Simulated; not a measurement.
## Finding the fault: generalised stacking fault on (110) of a LiCl-LiBr solid solution (56 atoms)

Program: an electronic-structure code. The cell: 28 Li, 10 Br and 18 Cl.

input.yaml

```yaml
crystal:
  lattice:
    - [7.44767, 0.0, 0.0]
    - [0.0, 5.2663, 0.0]
    - [2.48253, 0.0, 26.26686]
  atoms:
    - { symbol: Li, position: [0.67113, 0.00218, 0.992] }
    - { symbol: Br, position: [0.72624, 0.0014, 0.07085] }
    - { symbol: Li, position: [0.95321, 0.99891, 0.14148] }
    - { symbol: Cl, position: [0.67809, 0.00223, 0.21221] }
    - { symbol: Li, position: [0.90655, 0.00101, 0.28303] }
    - { symbol: Cl, position: [0.63116, 0.00063, 0.35393] }
    - { symbol: Li, position: [0.8569, 0.00064, 0.42515] }
    - { symbol: Cl, position: [0.58456, 0.00185, 0.49638] }
    - { symbol: Li, position: [0.8131, 0.00041, 0.56668] }
    - { symbol: Cl, position: [0.53857, 0.00094, 0.63754] }
    - { symbol: Li, position: [0.76519, 0.00077, 0.70841] }
    - { symbol: Cl, position: [0.49035, 0.99799, 0.77951] }
    - { symbol: Li, position: [0.71596, 0.9998, 0.85007] }
    - { symbol: Cl, position: [0.44304, 0.00101, 0.92026] }
    - { symbol: Li, position: [0.17091, 0.00418, 0.99257] }
    - { symbol: Br, position: [0.22734, 0.00428, 0.07067] }
    - { symbol: Li, position: [0.45181, 0.00107, 0.14098] }
    - { symbol: Cl, position: [0.17749, 0.00244, 0.2126] }
    [... 32 atom lines left out ...]
    - { symbol: Li, position: [0.53743, 0.49871, 0.6377] }
    - { symbol: Br, position: [0.26367, 0.49958, 0.70849] }
    - { symbol: Li, position: [0.49004, 0.50001, 0.77954] }
    - { symbol: Br, position: [0.21439, 0.50152, 0.85002] }
    - { symbol: Li, position: [0.44195, 0.49745, 0.92088] }
    - { symbol: Br, position: [0.16838, 0.50399, 0.99235] }
kpoints:
  mp_grid: { grid: [2, 1, 1] }
hamiltonian:
  xc: hse06
scf:
  occupations: { method: gaussian, width: 0.025 }
  eigensolver: { kind: { support_functions: { accuracy: low } } }
  mixing: { beta: 0.2 }
  max_iter: 75
output:
  forces: true
```

On the command line:

```
$ dft run input.yaml --threads 4 --pin off --max-ram 8192MiB --backend cpu --events-out ev --progress --plain --runs-dir out
```

Log:

```text
Error: scf.eigensolver.kind.support_functions with hamiltonian.xc: <hybrid> without kpoints.mp_grid.grid: [1, 1, 1] (or any other sampling of one point, a kspacing among them) — on support functions exact exchange is summed at the zone centre alone; use one point without a shift, or scf.eigensolver.kind: auto
```

Run time: 0.03 s. Hardware: 4 threads of Arm Neoverse V2, shared host; peak memory 0.031 GiB.

**Question.** What is wrong with this input, and how is it mended?

A hybrid on a k-mesh with support functions: hamiltonian.xc = "hse06", kpoints.mp_grid.grid = [2, 1, 1], support_functions.accuracy = "low" and scf.mixing.beta = 0.2.

The fix is to run the hybrid at Γ alone.

The program refused it before any cycle.

[Logs are printed without paths, hosts, clocks, repeated set-up lines and the standing remarks that a program may print on its own settings, such as how far it seeks lower states.]

[Hosts, paths, dates, database ids (printed as entryN), source tags and the programs' standing remarks are cut or masked in the printed files.]
